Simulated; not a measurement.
# Stack of 2H-TiBr2 under Ga2S2, shifted by a third of the diagonal in a perpendicular field, part 2 of 3

What dipole does a perpendicular field induce in the stack of 2H-TiBr2 under Ga2S2, shifted by a third of the diagonal, and does the gap follow? A positive field points along +c.

Plane-wave DFT, PBE-D3(BJ), built-in PAW (the session's first sound run).

So far. Step 2 (Relaxing the slab): The lattice constant a goes from 3.601 to 3.518 Å.

## (3) Atoms held, field 0

A sawtooth potential applies the field, turning back in the middle of the vacuum. With the dipole correction the typed value is the field outside the slab. The induced dipole is small, so the SCF threshold is tight.

The cell differs from the one that the last finished run ended in (c 53.190 → 29.185 Å).

Contents of input.yaml:

```yaml
crystal:
  lattice:
    - [3.5179882655, 0.0, 0.0]
    - [-1.7589941328, 3.0466672081, 0.0]
    - [0.0, 0.0, 29.1853984893]
  atoms:
    - { symbol: Br, position: [0.3333333333, 0.6666666667, 0.3083733807] }
    - { symbol: Ti, position: [0.0, 0.0, 0.3655410661] }
    - { symbol: Br, position: [0.3333333333, 0.6666666667, 0.4224199428] }
    - { symbol: S, position: [0.6666666667, 0.3333333333, 0.5306689233] }
    - { symbol: Ga, position: [0.3333333333, 0.6666666667, 0.5692081052] }
    - { symbol: Ga, position: [0.3333333333, 0.6666666667, 0.6530057686] }
    - { symbol: S, position: [0.6666666667, 0.3333333333, 0.6916266193] }
kpoints:
  mp_grid: { grid: [18, 18, 1] }
  band_path:
    path: [[0, 0, 0], [0.5, 0, 0], [0.33333333, 0.33333333, 0], [0, 0, 0]]
    npoints: 16
hamiltonian:
  xc: pbe
  dispersion: d3bj
scf:
  occupations: { method: fermi_dirac, width: 0.05 }
  convergence: { dr2_threshold: 1.0e-10 }
efield:
  axis: 3
  dipole_correction: true
  ramp_position: 0.97
  ramp_width: 0.06
  amplitude: 0
output:
  dos: { projected: true, e_range: [-6, 5] }
  bader: true
  write_potential: true
  write_density: true
  volumetric_format: npy
  elf: true
```

On the command line:

```console
dft run input.yaml --threads 4 --pin off --max-ram 6144MiB --backend cpu --events-out ev --progress --plain --runs-dir out
```

Numbers of over 12 decimals in the logs are rounded to 6 here.

The log of the run:

```text
[...]
Crystal: 7 atoms, lattice volume = 312.813 Å³
Basis set: ecut = 420 eV, 6079 PW (Γ)
Bands: 39, of which v1, the nominal top of the filled ones, is band 32 counted from 1 (31 counted from 0)
Symmetry: 6 space group operations
[...]
k-points: 37 of 324 (time reversal used)
[...]
SCF iter   1: F=—  HF=-17444.003673 eV  |F-HF|=—  |Δ(HF+E_count)|=         —  Δρ=2.03e-3  dr2=5.60e-2  ethr=1.77e-3  p=-0.072 e·Å  D=-4.16e-2 V/Å  ΔV_dip=1.21 eV  dr2_dipole=3.10e-2  V_vac-E_F(+/−)=4.72/3.51 eV  ⟨swp⟩=10.0  Hψ=7460  notcnv=0
efield: sawtooth ramp at fractional position 0.9700 (set: `efield.ramp_position`, or a place that a band, a saddle search or an elastic batch's reference lends), width 0.0600; the density the first Hamiltonian is built on has a dipole p = -0.072 e·Å; the dipole correction subtracts the counter field D = -4.16e-2 V/Å, which shifts the + side's vacuum level by +1.21 eV against the − side's; the planar-averaged density in the ramp window peaks in size at 2.1e-5 e/Å³
[...]
SCF iter   2: F=—  HF=-17443.997425 eV  |F-HF|=—  |Δ(HF+E_count)|=   6.25e-3  Δρ=1.71e-3  dr2=2.49e-2  ethr=8.75e-5  p=-0.006 e·Å  D=-3.70e-3 V/Å  ΔV_dip=0.11 eV  dr2_dipole=4.75e-3  V_vac-E_F(+/−)=3.90/3.79 eV  ⟨swp⟩=3.4  Hψ=2518  notcnv=0
[...]
SCF iter  12: F=-17443.994612 eV  HF=-17443.994612 eV  |F-HF|=1.82e-11  |Δ(HF+E_count)|=  4.44e-10  Δρ=1.97e-7  dr2=9.85e-11  ethr=1.00e-12  p=-0.007 e·Å  D=-3.98e-3 V/Å  ΔV_dip=0.12 eV  dr2_dipole=2.93e-14  V_vac-E_F(+/−)=3.90/3.79 eV  ⟨swp⟩=5.0  Hψ=4465  notcnv=0
SCF 1 converged in 12 iterations: F = -17443.994612 eV  dr2 = 9.85e-11
[...]
NSCF: frozen V_eff on 49 k-points
efield: sawtooth ramp at fractional position 0.9700 (kept from the solve that this one continues, or follows in the run), width 0.0600; the density the first Hamiltonian is built on has a dipole p = -0.007 e·Å; the dipole correction subtracts the counter field D = -3.98e-3 V/Å, which shifts the + side's vacuum level by +0.12 eV against the − side's; the planar-averaged density in the ramp window peaks in size at 7.6e-6 e/Å³
WARN: The output density's exchange-correlation potential varies sharply where the density is thin. Do not read a vacuum level from v_tot or v_xc, or from such a field of the output density. On a cell that repeats whose density bears no net charge and no dipole along the vacuum's axis use v_es (v_loc + v_h of the components); under efield.dipole_correction with no amplitude use v_es + v_field, which holds any externa [...]
SCF converged after 12 iterations
Free energy (F): -17443.994612 eV
[...]
Internal energy: -17443.993851 eV  (E = F + TS)
E sigma→0 (E₀):  -17443.994231 eV
Entropy (-TS):   -0.000761 eV (-0.109 meV/atom)
Fermi energy:    2.173984 eV
Dipole field:    D = -0.003975 V/Å  (p = -0.006872 e·Å, saw-weighted, corrected)
Work function:   Φ+ = 3.9019 eV   Φ− = 3.7859 eV
Levels:          The Fermi level and band energies are counted from a zero that moves with the ramp; work functions are not
[...]
--- Band table (eV; the first three rows and the last of 37) ---
  k-point 0: bands = [... 28 lower, -0.7221, -0.7221, -0.3355, 1.9088, 2.8489, 2.9853, 2.9853, 3.0763, ... 3 higher]
  k-point 1: bands = [... 28 lower, -0.8739, -0.7713, -0.3063, 1.8981, 2.9275, 2.9832, 3.0239, 3.1070, ... 3 higher]
  k-point 2: bands = [... 28 lower, -1.0229, -0.9068, -0.2736, 1.8437, 2.9196, 2.9821, 3.0314, 3.2190, ... 3 higher]
  k-point 36: bands = [... 28 lower, -1.9579, -1.8236, -1.5326, 1.9980, 2.4053, 2.8829, 3.5854, 3.6018, ... 3 higher]
--- Bader charges: 7 sites ---
  site symbol  charge [e]  shift [e]
     0     Br     -0.6461     0.0001
     1     Ti      1.2942     0.0002
     2     Br     -0.6468     0.0001
     3      S     -0.8155     0.0030
     4     Ga      0.8138     0.0030
     5     Ga      0.8159     0.0030
     6      S     -0.8156     0.0030
  estimated error of the sums over rays = 4.8e-4 e
```

It took 32 s on 4 threads of Arm Neoverse V2, shared host; peak memory 0.92 GiB; 2.1 min of CPU time.

In the SCF lines HF is the Harris–Foulkes energy and dr2 the Hartree energy of the density residual, in eV; the loop may stop once dr2 is under the threshold and the program's other checks hold. Hψ counts applications of the Hamiltonian.

This step gave:

| Property | Result |
| --- | --- |
| energy at zero smearing | -17443.9942 eV |
| dipole along the normal | -0.006872 e·Å |
| gap along the path | 0.3877 eV |
| smallest direct gap along the path | 0.4072 eV |
| step between the vacuum levels | 0.1160 eV |
| ionisation energy, upper face | 4.078 eV |
| electron affinity, upper face | 3.690 eV |
| ionisation energy, lower face | 3.962 eV |
| gap, the smaller of path and mesh | 0.3877 eV |

Running mean over a fixed 2.8 Å (it still follows the layers) of the planar mean; the ramp of the sawtooth is left out. Table of electron's electrostatic potential energy less the Fermi level by z:

```csv
z (Å),electron's electrostatic potential energy less the Fermi level (eV)
3.5,3.79
4.0,3.79
4.5,3.79
5.0,3.78
5.5,3.78
6.0,3.75
6.5,3.62
7.0,2.95
7.5,0.660
8.0,-2.19
8.5,-4.05
9.0,-5.85
9.5,-7.85
10.0,-8.43
10.5,-7.44
11.0,-7.76
11.5,-8.57
12.0,-7.27
12.5,-5.24
13.0,-3.70
13.5,-2.04
14.0,-0.878
14.5,-1.51
15.0,-3.44
15.5,-5.29
16.0,-6.50
16.5,-6.15
17.0,-4.94
17.5,-4.13
18.0,-4.02
18.5,-4.58
19.0,-5.71
19.5,-6.55
20.0,-5.78
20.5,-3.99
21.0,-1.81
21.5,0.613
22.0,2.63
22.5,3.62
23.0,3.84
23.5,3.89
24.0,3.90
24.5,3.90
25.0,3.90
25.5,3.90
```

The density of states has structure finer than the step of the table below, so its rows give means over 0.25 eV, whole bins alone (the curve runs from -6 to 2.08 eV). Peaks (eV: height): -3.960: 31.3, -2.440: 15.8, 0.750: 17.6, 0.810: 15.0, 0.860: 12.8, 0.950: 18.7, 1.420: 13.7.

Table of density of states by energy, zero at the Fermi level of the run, which the smearing sets inside the gap; means over each step:

```csv
energy (eV),density of states (states/eV a cell)
-5.75,7.58
-5.50,4.30
-5.25,3.29
-5.00,4.30
-4.75,7.29
-4.50,6.81
-4.25,9.00
-4.00,12.7
-3.75,5.36
-3.50,4.12
-3.25,2.54
-3.00,1.70
-2.75,1.11
-2.50,3.09
-2.25,0
-2.00,0
-1.75,0
-1.50,0
-1.25,0
-1.00,0.765
-0.75,3.56
-0.50,2.65
-0.25,1.11
0.00,0
0.25,1.05
0.50,2.69
0.75,8.80
1.00,10.5
1.25,9.51
1.50,9.60
1.75,5.48
```

Projected DOS per atom over height of the atomic layer and energy from the Fermi level. Layers: Br Ti Br S Ga Ga S from below.

Values in states/eV, 22 rows by 7 columns, each cell a mean:
```
0.18 1.28 0.20 0.18 0.31 0.35 0.19
0.55 4.59 0.56 0.53 0.81 0.78 0.51
0.36 6.32 0.37 0.37 0.61 0.65 0.38
0.47 5.81 0.42 0.38 0.62 0.61 0.39
0.00 0.05 0.00 0.43 0.63 0.59 0.42
0.00 0.00 0.00 0.03 0.04 0.04 0.03
0.04 1.20 0.04 0.00 0.00 0.00 0.00
0.09 3.06 0.09 0.00 0.00 0.00 0.00
0.02 0.57 0.02 0.00 0.00 0.00 0.00
0.00 0.00 0.00 0.00 0.00 0.00 0.00
0.00 0.00 0.00 0.00 0.00 0.00 0.00
0.00 0.00 0.00 0.00 0.00 0.00 0.00
0.01 0.02 0.02 0.66 0.25 0.24 0.64
0.00 0.00 0.00 0.41 0.21 0.21 0.46
0.13 0.04 0.11 0.78 0.33 0.33 0.80
0.81 0.24 0.70 0.88 0.49 0.49 0.93
3.13 0.67 3.23 1.47 0.33 0.25 1.31
1.86 0.53 1.79 1.51 0.33 0.38 1.78
1.35 0.37 1.25 1.46 0.40 0.44 1.54
0.91 0.20 0.82 0.72 0.28 0.28 0.68
0.92 0.21 0.83 0.62 0.34 0.37 0.69
1.81 0.46 1.70 0.98 0.53 0.53 0.98
```
Columns: height of the atomic layer (Å) from 9 to 20.2 (not evenly spaced); rows upwards: energy from the Fermi level (eV) from -5.96 to 2.05.

The electronic bands at the labelled points (eV, zero at the Fermi level of the run, which the smearing sets inside the gap):

```csv
point,band 29,band 30,band 31,band 32,band 33,band 34,band 35,band 36
Γ,-2.90,-2.90,-2.51,-0.27,0.67,0.81,0.81,0.90
halfway,-3.75,-3.60,-2.53,-0.66,0.81,0.88,0.96,1.11
M,-3.99,-3.96,-3.66,-0.95,0.21,0.49,1.17,1.25
halfway,-4.19,-3.97,-3.62,-0.57,0.55,0.96,1.14,1.40
K,-4.13,-4.00,-3.71,-0.18,0.23,0.71,1.41,1.43
halfway,-4.16,-3.86,-2.58,-0.64,0.74,1.04,1.06,1.48
Γ,-2.90,-2.90,-2.51,-0.27,0.67,0.81,0.81,0.90
```

ELF in the ca plane at fractional y = 0.667, with atoms of Br and Ga within 0.2 Å of it. It is the smooth field of the valence electrons, not physical close to the nuclei.

Ten even steps from '0' (0.00) to '9' (0.91), each cell a mean:
```
12332111102332100267877421111135788764200000
00111012100110000378887521000135788875210000
45665211114665310157776422222234677753100000
89999621258999840023553223564322354321000000
99558841379548982001222112574211222100000000
96004851386004994000121111473110121000000000
97116841387116983000121002574100121000000000
99889831279889961002332223574222233210000000
68887411137888620035665323453223566542100000
```
Columns run along c (16.0 Å, from fractional 0.28 to 0.82 of the cell), rows up along a (3.5 Å). Atoms in or near the plane, at fractional coordinates: Br at (0.31, 0.33), Br at (0.42, 0.33), Ga at (0.57, 0.33), Ga at (0.65, 0.33).

Electrostatic potential energy in the ca plane at fractional y = 0.667, with atoms of Br and Ga within 0.2 Å of it. With pseudopotentials it is smooth inside the atoms' cores, unlike the true potential.

Ten even steps from '0' (-67 eV) to '9' (6 eV), each cell a mean:
```
99999988899999999999889999999999989999999999
99999988889999999999889999999999988999999999
99999988899999999999999999999999999999999999
98778999998768999999998778998877899999999999
84003899985103799999986666887666689999999999
71001799972000699999976666787666689999999999
72001799983001699999976666787666689999999999
96336899987436899999987667898766799999999999
99889999999889999999998889999888899999999999
```
Columns run along c (16.0 Å, from fractional 0.28 to 0.82 of the cell; values clipped at the 3rd and 97th percentile), rows up along a (3.5 Å). Atoms in or near the plane, at fractional coordinates: Br at (0.31, 0.33), Br at (0.42, 0.33), Ga at (0.57, 0.33), Ga at (0.65, 0.33).

Valence density in the ca plane at fractional y = 0.667, with atoms of Br and Ga within 0.2 Å of it. It is the smooth field of the valence electrons, not physical close to the nuclei.

Ten steps, logarithmic in the rise over the least value, from '0' (0 e/Å³) to '9' (34 e/Å³), each cell a mean:
```
00000000000011100000000001111100000001111100
00000000000011100000000001111100000001111100
00000000111001101110000001111100000001111000
00000011222110012222100000111111001111110000
00000012333210112323210000013553111365210000
00000123112210123112210000015995212699410000
00000023223210123223210000014884212587310000
00000012332110012332100000012332111233110000
00000001111100011111000000111110000011111000
```
Columns run along c (16.0 Å, from fractional 0.20 to 0.75 of the cell), rows up along a (3.5 Å). Atoms in or near the plane, at fractional coordinates: Br at (0.31, 0.33), Br at (0.42, 0.33), Ga at (0.57, 0.33), Ga at (0.65, 0.33).

The gap is 0.39 eV, with the valence edge 4.08 eV and the conduction edge 3.69 eV under the upper vacuum level.

## (4) Atoms held, field 0.1 V/Å

input.yaml, as its differences from that of step 3:

```diff
@@ -29,6 +29,4 @@
   ramp_width: 0.06
-  amplitude: 0
+  amplitude: 0.1
 output:
-  dos: { projected: true, e_range: [-6, 5] }
-  bader: true
   write_potential: true
@@ -36,2 +34 @@
   volumetric_format: npy
-  elf: true
```

The log of the run:

```text
[...]
Crystal: 7 atoms, lattice volume = 312.813 Å³
Basis set: ecut = 420 eV, 6079 PW (Γ)
Bands: 39, of which v1, the nominal top of the filled ones, is band 32 counted from 1 (31 counted from 0)
Symmetry: 6 space group operations
[...]
k-points: 37 of 324 (time reversal used)
[...]
k-point 0: bands = [... 28 lower, -0.6561, -0.6561, -0.2836, 1.8486, 2.9040, 2.9227, 2.9227, 3.0145, ... 3 higher]
  k-point 1: bands = [... 28 lower, -0.8278, -0.7058, -0.2540, 1.8369, 2.8856, 2.9207, 2.9817, 3.0529, ... 3 higher]
  k-point 2: bands = [... 28 lower, -0.9760, -0.8426, -0.2209, 1.7817, 2.8588, 2.9197, 2.9732, 3.1569, ... 3 higher]
  k-point 36: bands = [... 28 lower, -2.0105, -1.7652, -1.4901, 1.9360, 2.4610, 2.8209, 3.5247, 3.5869, ... 3 higher]
[key lines of the parts left out:]
SCF converged after 16 iterations
Free energy (F): -17443.997417 eV
Fermi energy:    2.170240 eV
Dipole field:    D = 0.036318 V/Å  (p = 0.062784 e·Å, saw-weighted, corrected)
```

The job ended after 22 s (4 threads; peak memory 0.91 GiB; 86 s of CPU time).

The dipole is 0.0628 e·Å, 0.0697 e·Å from its value without field, and the gap 0.504 eV.

## (5) Atoms held, field -0.1 V/Å

input.yaml, as its differences from that of step 4:

```diff
@@ -29,3 +29,3 @@
   ramp_width: 0.06
-  amplitude: 0.1
+  amplitude: -0.1
 output:
```

The log of the run:

```text
[...]
Crystal: 7 atoms, lattice volume = 312.813 Å³
Basis set: ecut = 420 eV, 6079 PW (Γ)
Bands: 39, of which v1, the nominal top of the filled ones, is band 32 counted from 1 (31 counted from 0)
Symmetry: 6 space group operations
[...]
k-points: 37 of 324 (time reversal used)
[...]
k-point 0: bands = [... 28 lower, -0.7726, -0.7726, -0.3789, 1.9560, 2.8022, 3.0343, 3.0343, 3.1249, ... 3 higher]
  k-point 1: bands = [... 28 lower, -0.9154, -0.8213, -0.3499, 1.9463, 2.9297, 3.0322, 3.0497, 3.1291, ... 3 higher]
  k-point 2: bands = [... 28 lower, -1.0646, -0.9558, -0.3175, 1.8926, 2.9653, 3.0309, 3.0762, 3.2676, ... 3 higher]
  k-point 36: bands = [... 28 lower, -1.9201, -1.8711, -1.5617, 2.0464, 2.3593, 2.9312, 3.5932, 3.6330, ... 3 higher]
[key lines of the parts left out:]
SCF converged after 16 iterations
Free energy (F): -17443.998842 eV
Fermi energy:    2.175406 eV
Dipole field:    D = -0.045134 V/Å  (p = -0.078023 e·Å, saw-weighted, corrected)
```

The job ended after 22 s (4 threads; peak memory 0.89 GiB).

The dipole is -0.0780 e·Å, -0.0712 e·Å from its value without field, and the gap 0.294 eV.

## (6) Single point, field 0.2 V/Å

input.yaml, as its differences from that of step 5:

```diff
@@ -29,3 +29,3 @@
   ramp_width: 0.06
-  amplitude: -0.1
+  amplitude: 0.2
 output:
```

The log of the run:

```text
[...]
Crystal: 7 atoms, lattice volume = 312.813 Å³
Basis set: ecut = 420 eV, 6079 PW (Γ)
Bands: 39, of which v1, the nominal top of the filled ones, is band 32 counted from 1 (31 counted from 0)
Symmetry: 6 space group operations
[...]
k-points: 37 of 324 (time reversal used)
[...]
k-point 0: bands = [... 28 lower, -0.5805, -0.5805, -0.2266, 1.7803, 2.8518, 2.8518, 2.9446, 2.9446, ... 3 higher]
  k-point 1: bands = [... 28 lower, -0.7800, -0.6307, -0.1966, 1.7677, 2.8215, 2.8499, 2.9193, 2.9828, ... 3 higher]
  k-point 2: bands = [... 28 lower, -0.9274, -0.7688, -0.1629, 1.7117, 2.7880, 2.8491, 2.9065, 3.0867, ... 3 higher]
  k-point 36: bands = [... 28 lower, -2.0736, -1.6999, -1.4383, 1.8657, 2.5219, 2.7507, 3.4557, 3.5444, ... 3 higher]
[key lines of the parts left out:]
SCF converged after 16 iterations
Free energy (F): -17444.007139 eV
Fermi energy:    2.163868 eV
Dipole field:    D = 0.076110 V/Å  (p = 0.131572 e·Å, saw-weighted, corrected)
```

Wall time 22 s (4 threads); peak memory 0.9 GiB.

The dipole is 0.132 e·Å, 0.138 e·Å from its value without field, and the gap 0.633 eV.

## (7) Atoms held, field -0.2 V/Å

input.yaml, as its differences from that of step 6:

```diff
@@ -29,3 +29,3 @@
   ramp_width: 0.06
-  amplitude: 0.2
+  amplitude: -0.2
 output:
```

The log of the run:

```text
[...]
Crystal: 7 atoms, lattice volume = 312.813 Å³
Basis set: ecut = 420 eV, 6079 PW (Γ)
Bands: 39, of which v1, the nominal top of the filled ones, is band 32 counted from 1 (31 counted from 0)
Symmetry: 6 space group operations
[...]
k-points: 37 of 324 (time reversal used)
[...]
k-point 0: bands = [... 28 lower, -0.8072, -0.8072, -0.4134, 1.9897, 2.7643, 3.0691, 3.0691, 3.1594, ... 3 higher]
  k-point 1: bands = [... 28 lower, -0.9513, -0.8557, -0.3846, 1.9809, 2.9088, 3.0669, 3.0744, 3.1558, ... 3 higher]
  k-point 2: bands = [... 28 lower, -1.0996, -0.9897, -0.3523, 1.9277, 2.9954, 3.0654, 3.1071, 3.3022, ... 3 higher]
  k-point 36: bands = [... 28 lower, -1.9079, -1.8964, -1.5784, 2.0804, 2.3235, 2.9651, 3.5757, 3.6669, ... 3 higher]
[key lines of the parts left out:]
SCF converged after 15 iterations
Free energy (F): -17444.010270 eV
Fermi energy:    2.174617 eV
Dipole field:    D = -0.087213 V/Å  (p = -0.150766 e·Å, saw-weighted, corrected)
```

Run time: 21 s. Hardware: 4 threads; peak memory 0.9 GiB; 83 s of CPU time.

The dipole is -0.151 e·Å, -0.144 e·Å from its value without field, and the gap 0.225 eV.

## (8) Atoms held, field 0.35 V/Å

input.yaml, as its differences from that of step 7:

```diff
@@ -29,4 +29,6 @@
   ramp_width: 0.06
-  amplitude: -0.2
+  amplitude: 0.35
 output:
+  dos: { projected: true, e_range: [-6, 5] }
+  bader: true
   write_potential: true
@@ -34 +36,2 @@
   volumetric_format: npy
+  elf: true
```

The log of the run:

```text
[...]
Crystal: 7 atoms, lattice volume = 312.813 Å³
Basis set: ecut = 420 eV, 6079 PW (Γ)
Bands: 39, of which v1, the nominal top of the filled ones, is band 32 counted from 1 (31 counted from 0)
Symmetry: 6 space group operations
[...]
k-points: 37 of 324 (time reversal used)
[...]
k-point 36: bands = [... 28 lower, -2.1779, -1.5959, -1.3528, 1.7538, 2.6156, 2.6390, 3.3453, 3.4517, ... 3 higher]
--- Bader charges: 7 sites ---
  site symbol  charge [e]  shift [e]
     0     Br     -0.6605     0.0001
     1     Ti      1.2930     0.0002
     2     Br     -0.6379     0.0001
     3      S     -0.8266     0.0030
     4     Ga      0.8082     0.0030
     5     Ga      0.8220     0.0030
     6      S     -0.7982     0.0030
  estimated error of the sums over rays = 5.4e-4 e
[key lines of the parts left out:]
SCF converged after 15 iterations
Free energy (F): -17444.034580 eV
Fermi energy:    2.125378 eV
Dipole field:    D = 0.135518 V/Å  (p = 0.234272 e·Å, saw-weighted, corrected)
```

The job ended after 35 s (4 threads; peak memory 0.91 GiB).

The dipole is 0.234 e·Å, 0.241 e·Å from its value without field, and the gap 0.834 eV.

[end of part 2 of 3]

[Logs are printed without paths, hosts, clocks, repeated set-up lines and the standing remarks that a program may print on its own settings, such as how far it seeks lower states.]

[Hosts, paths, dates, database ids (printed as entryN), source tags and the programs' standing remarks are cut or masked in the printed files.]

[Maps of the electrostatic potential energy from the program leave out the sawtooth potential of an applied field or a dipole correction, so their vacuum need not be flat; planar profiles and work functions include it.]
